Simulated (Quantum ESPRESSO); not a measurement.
# Band extrema and thermoelectric coefficients of LaScSe3 (invented, perovskite type), part 5 of 6

Wanted: the gap, valleys, effective masses and constant-relaxation-time transport of LaScSe3 (invented, perovskite type).

Quantum ESPRESSO 7.5; DFT PBE, scalar-relativistic, plane waves, GBRV ultrasoft pseudopotentials.

So far, gap on the ground-state mesh (eV): step 2 (a first look on a coarse mesh) 0.666; step 3 (relaxation) 0.727. The relaxed cell has a = 5.117 Å (conventional setting).

**6. Bands along a path**

Eigenvalues along a path through the zone show the dispersion between the points of the mesh.

A path through the symmetry points, for the eye.

File bands.in:

```
 &control
  verbosity = 'high'
    calculation='bands',
    prefix='x',
    outdir='./tmp',
    pseudo_dir='./pseudo',
 /
 &system
  nbnd = 31
    ibrav=0,
    nat=5,
    ntyp=3,
    ecutwfc=40.0,
    ecutrho=240.0,
    occupations='fixed',
 /
 &electrons
  diago_full_acc = .true.
  diago_thr_init = 1.0d-9
    conv_thr=1.0d-12,
    mixing_beta=0.7,
    electron_maxstep=100,
 /
ATOMIC_SPECIES
 La    138.9055  La.upf
 Sc     44.9559  Sc.upf
 Se     78.9710  Se.upf
CELL_PARAMETERS angstrom
     5.116655053    0.000000000    0.000000000
     0.000000000    5.116655053    0.000000000
     0.000000000    0.000000000    5.116655053
ATOMIC_POSITIONS crystal
 La     0.000000000   0.000000000   0.000000000
 Sc     0.500000000   0.500000000   0.500000000
 Se     0.500000000   0.500000000   0.000000000
 Se     0.500000000   0.000000000   0.500000000
 Se     0.000000000   0.500000000   0.500000000
K_POINTS crystal
 50
   0.000000000  0.000000000  0.000000000 1
   0.000000000  0.062500000  0.000000000 1
   0.000000000  0.125000000  0.000000000 1
   0.000000000  0.187500000  0.000000000 1
   0.000000000  0.250000000  0.000000000 1
   0.000000000  0.312500000  0.000000000 1
   0.000000000  0.375000000  0.000000000 1
   0.000000000  0.437500000  0.000000000 1
      [... 42 more points cut here ...]
```

Started as:

```
$ OMP_NUM_THREADS=1 mpirun -n 4 pw.x -nk 4 -in bands.in > bands.out
```

What it wrote:

```text
[banner, memory and clock lines left out]
Program PWSCF v.7.5

     Atomic positions and unit cell read from directory:
     ./tmp/x.save/

     Message from routine setup:
     using ibrav=0 with symmetry is DISCOURAGED, use correct ibrav instead

     G-vector sticks info

     bravais-lattice index     =            0
     lattice parameter (alat)  =       9.6691  a.u.
     unit-cell volume          =     903.9721 (a.u.)^3
     number of atoms/cell      =            5
     number of atomic types    =            3
     number of electrons       =        40.00
     number of Kohn-Sham states=           31
     kinetic-energy cutoff     =      40.0000  Ry
     charge density cutoff     =     240.0000  Ry
     Exchange-correlation= SLA  PW   PBE  PBE
                           (   1   4   3   4   0   0   0)

     celldm(1)=   9.669077  celldm(2)=   0.000000  celldm(3)=   0.000000
     celldm(4)=   0.000000  celldm(5)=   0.000000  celldm(6)=   0.000000

     crystal axes: (cart. coord. in units of alat)
               a(1) = (   1.000000   0.000000   0.000000 )
               a(2) = (   0.000000   1.000000   0.000000 )
               a(3) = (   0.000000   0.000000   1.000000 )

     reciprocal axes: (cart. coord. in units 2 pi/alat)
               b(1) = (  1.000000  0.000000  0.000000 )
               b(2) = (  0.000000  1.000000  0.000000 )
               b(3) = (  0.000000  0.000000  1.000000 )

     PseudoPot. # 1 for La read from file:
     ./pseudo/La.upf
     Pseudo is Ultrasoft + core correction, Zval = 11.0
     Using radial grid of  995 points,  8 beta functions with:
                l(1) =   0
                l(2) =   0
                l(3) =   1
                l(4) =   1
                l(5) =   2
                l(6) =   2
                l(7) =   3
                l(8) =   3
     Q(r) pseudized with  8 coefficients,  rinner =    1.700   1.700   1.700
                                                       1.700   1.700   1.700
                                                       1.700

     PseudoPot. # 2 for Sc read from file:
     ./pseudo/Sc.upf
     Pseudo is Ultrasoft + core correction, Zval = 11.0
     Using radial grid of  849 points,  6 beta functions with:
                l(1) =   0
                l(2) =   0
                l(3) =   1
                l(4) =   1
                l(5) =   2
                l(6) =   2
     Q(r) pseudized with  6 coefficients,  rinner =    1.200   1.200   1.200
                                                       1.200   1.200

     PseudoPot. # 3 for Se read from file:
     ./pseudo/Se.upf
     Pseudo is Ultrasoft + core correction, Zval =  6.0
     Using radial grid of  877 points,  6 beta functions with:
                l(1) =   0
                l(2) =   0
                l(3) =   1
                l(4) =   1
                l(5) =   2
                l(6) =   2
     Q(r) pseudized with  8 coefficients,  rinner =    1.300   1.300   1.300
                                                       1.300   1.300

     atomic species   valence    mass     pseudopotential
     La               11.00   138.90550     La( 1.00)
     Sc               11.00    44.95590     Sc( 1.00)
     Se                6.00    78.97100     Se( 1.00)

     48 Sym. Ops., with inversion, found

   Cartesian axes

     site n.     atom                  positions (alat units)
         1        La     tau(   1) = (   0.0000000   0.0000000   0.0000000  )
         2        Sc     tau(   2) = (   0.5000000   0.5000000   0.5000000  )
         3        Se     tau(   3) = (   0.5000000   0.5000000   0.0000000  )
         4        Se     tau(   4) = (   0.5000000   0.0000000   0.5000000  )
         5        Se     tau(   5) = (   0.0000000   0.5000000   0.5000000  )

   Crystallographic axes

     site n.     atom                  positions (cryst. coord.)
         1        La     tau(   1) = (  0.0000000  0.0000000  0.0000000  )
         2        Sc     tau(   2) = (  0.5000000  0.5000000  0.5000000  )
         3        Se     tau(   3) = (  0.5000000  0.5000000  0.0000000  )
         4        Se     tau(   4) = (  0.5000000  0.0000000  0.5000000  )
         5        Se     tau(   5) = (  0.0000000  0.5000000  0.5000000  )

     number of k points=    50
                       cart. coord. in units 2pi/alat
        k(    1) = (   0.0000000   0.0000000   0.0000000), wk =   0.0400000
        k(    2) = (   0.0000000   0.0625000   0.0000000), wk =   0.0400000
        k(    3) = (   0.0000000   0.1250000   0.0000000), wk =   0.0400000
        k(    4) = (   0.0000000   0.1875000   0.0000000), wk =   0.0400000
        k(    5) = (   0.0000000   0.2500000   0.0000000), wk =   0.0400000
        k(    6) = (   0.0000000   0.3125000   0.0000000), wk =   0.0400000
        [...]

                       cryst. coord.
        k(    1) = (   0.0000000   0.0000000   0.0000000), wk =   0.0400000
        k(    2) = (   0.0000000   0.0625000   0.0000000), wk =   0.0400000
        k(    3) = (   0.0000000   0.1250000   0.0000000), wk =   0.0400000
        k(    4) = (   0.0000000   0.1875000   0.0000000), wk =   0.0400000
        k(    5) = (   0.0000000   0.2500000   0.0000000), wk =   0.0400000
        k(    6) = (   0.0000000   0.3125000   0.0000000), wk =   0.0400000
        [...]

     Dense  grid:    56667 G-vectors     FFT dimensions: (  48,  48,  48)

     Smooth grid:    31031 G-vectors     FFT dimensions: (  40,  40,  40)

     Dynamical RAM for                 wfc:       1.83 MB

     Dynamical RAM for     wfc (w. buffer):       1.83 MB

     Dynamical RAM for           str. fact:       2.59 MB

     Dynamical RAM for           local pot:       0.00 MB

     Dynamical RAM for          nlocal pot:       6.13 MB

     Dynamical RAM for                qrad:       8.96 MB

     Dynamical RAM for          rho,v,vnew:       5.13 MB

     Dynamical RAM for           G-vectors:       3.48 MB

     Dynamical RAM for          h,s,v(r/c):       0.18 MB

     Dynamical RAM for          <psi|beta>:       0.05 MB

     Dynamical RAM for                 psi:       3.65 MB

     Dynamical RAM for                hpsi:       3.65 MB

     Dynamical RAM for                spsi:       3.65 MB

     Dynamical RAM for      wfcinit/wfcrot:       3.68 MB

     Dynamical RAM for           addusdens:     121.26 MB

     The potential is recalculated from file :
     ./tmp/x.save/charge-density

     negative rho (up, down):  4.524E-02 0.000E+00
     Starting wfcs are   45 randomized atomic wfcs

     Band Structure Calculation
     Davidson diagonalization with overlap

     Computing kpt #:     1  of    13 on this pool

     Computing kpt #:     2  of    13 on this pool
     c_bands:  1 eigenvalues not converged

     Computing kpt #:     3  of    13 on this pool

     Computing kpt #:     4  of    13 on this pool

     Computing kpt #:     5  of    13 on this pool

     Computing kpt #:     6  of    13 on this pool

     Computing kpt #:     7  of    13 on this pool

     Computing kpt #:     8  of    13 on this pool

     Computing kpt #:     9  of    13 on this pool
     c_bands:  1 eigenvalues not converged

     Computing kpt #:    10  of    13 on this pool

     Computing kpt #:    11  of    13 on this pool

     Computing kpt #:    12  of    13 on this pool

     Computing kpt #:    13  of    13 on this pool

     ethr =  1.00E-09,  avg # of iterations = 67.5

     End of band structure calculation

          k = 0.0000 0.0000 0.0000 (  3887 PWs)   bands (ev):

   -41.1269 -26.0525 -19.8166 -19.8166 -19.8166  -9.5371  -9.5371  -9.5371
    -5.0759  -3.8127  -3.8127   4.5387   4.5387   4.5387   6.6929   6.6929
     6.6929   7.8936   7.8936   7.8936   8.7497   8.7497   8.7497   8.8458
     8.8458   9.0932   9.1638   9.1638   9.1638   9.3053   9.3053

          k = 0.0000 0.0625 0.0000 (  3863 PWs)   bands (ev):

   -41.1269 -26.0524 -19.8169 -19.8166 -19.8166  -9.5394  -9.5369  -9.5369
    -5.0617  -3.8164  -3.8114   4.5242   4.5435   4.5435   6.6312   6.6390
     6.6390   7.7484   7.8504   7.8504   8.7577   8.8295   8.8295   8.8661
     8.8943   9.0979   9.1636   9.1636   9.1698   9.3306   9.3306

          k = 0.0000 0.1250 0.0000 (  3843 PWs)   bands (ev):

   -41.1269 -26.0523 -19.8177 -19.8165 -19.8165  -9.5458  -9.5364  -9.5364
    -5.0203  -3.8282  -3.8079   4.4873   4.5577   4.5577   6.4748   6.4982
     6.4982   7.3887   7.7552   7.7552   8.7801   8.9168   8.9753   8.9753
     8.9802   9.1131   9.1645   9.1645   9.2015   9.4481   9.4481

          k = 0.0000 0.1875 0.0000 (  3847 PWs)   bands (ev):

   -41.1270 -26.0522 -19.8189 -19.8164 -19.8164  -9.5553  -9.5357  -9.5357
    -4.9548  -3.8495  -3.8027   4.4451   4.5806   4.5806   6.2778   6.3128
     6.3128   6.9351   7.6479   7.6479   8.8120   8.9697   9.0328   9.0530
     9.0530   9.1430   9.1675   9.1675   9.2853   9.7184   9.7184

     [... levels at further points cut ...]
          k = 0.5000 0.5000 0.0000 (  3900 PWs)   bands (ev):

   -41.1271 -26.0506 -19.8238 -19.8238 -19.8158  -9.5776  -9.5776  -9.5279
    -4.2685  -3.9283  -3.9283   3.6531   3.8295   5.2686   5.2686   5.3818
     5.8571   5.9994   5.9994   7.9018   9.0464   9.0464   9.0761   9.1118
     9.1305   9.1305   9.1313   9.8769  10.1497  10.7650  10.7650

     XML data file, pseudopotentials, collected wavefunctions
```

The job ended after 28 s (4 MPI ranks of Intel Xeon Platinum 8488C (Sapphire Rapids), shared host; peak memory 0.19 GiB).

Electronic bands along the path, in eV, zero at the Fermi or highest occupied level of the dense run; v1 is the highest filled band, c1 the lowest empty one:

| point | v4 | v3 | v2 | v1 | c1 | c2 | c3 | c4 |
| --- | --- | --- | --- | --- | --- | --- | --- | --- |
| Γ | -1.33 | -0.13 | -0.13 | -0.13 | 0.73 | 0.73 | 0.73 | 0.82 |
| halfway | -1.90 | -1.56 | -0.48 | -0.48 | 0.82 | 0.98 | 1.03 | 1.05 |
| X | -2.35 | -2.35 | -0.69 | -0.69 | 0.88 | 1.01 | 1.05 | 1.06 |
| halfway | -2.31 | -1.48 | -1.44 | -0.85 | 1.02 | 1.04 | 1.06 | 1.07 |
| M | -2.17 | -2.02 | -2.02 | -0.12 | 1.02 | 1.02 | 1.05 | 1.09 |
| halfway | -1.83 | -1.44 | -1.06 | -0.77 | 1.00 | 1.03 | 1.05 | 1.06 |
| Γ | -1.33 | -0.13 | -0.13 | -0.13 | 0.73 | 0.73 | 0.73 | 0.82 |
| halfway | -2.69 | -0.89 | -0.89 | -0.74 | 1.01 | 1.01 | 1.05 | 1.07 |
| R | -2.62 | 0.00 | 0.00 | 0.00 | 1.04 | 1.04 | 1.04 | 1.12 |
| halfway | -2.39 | -1.08 | -0.95 | -0.69 | 1.02 | 1.04 | 1.07 | 1.07 |
| X | -2.35 | -2.35 | -0.69 | -0.69 | 0.88 | 1.01 | 1.05 | 1.06 |
| jump to R | -2.62 | 0.00 | 0.00 | 0.00 | 1.04 | 1.04 | 1.04 | 1.12 |
| halfway | -2.48 | -0.91 | -0.91 | -0.06 | 1.03 | 1.03 | 1.06 | 1.10 |
| M | -2.17 | -2.02 | -2.02 | -0.12 | 1.02 | 1.02 | 1.05 | 1.09 |

On this path the gap is indirect, 0.73 eV, with the valence top at R and the conduction bottom at Γ. The least direct gap is 0.86 eV.

[end of part 5 of 6]

[Launcher and loader lines and one remark on files are left out of these logs.]

[Logs are printed without paths, hosts, clocks, repeated set-up lines and the standing remarks that a program may print on its own settings, such as how far it seeks lower states.]

[Hosts, paths, dates, database ids (printed as entryN), source tags and the programs' standing remarks are cut or masked in the printed files.]
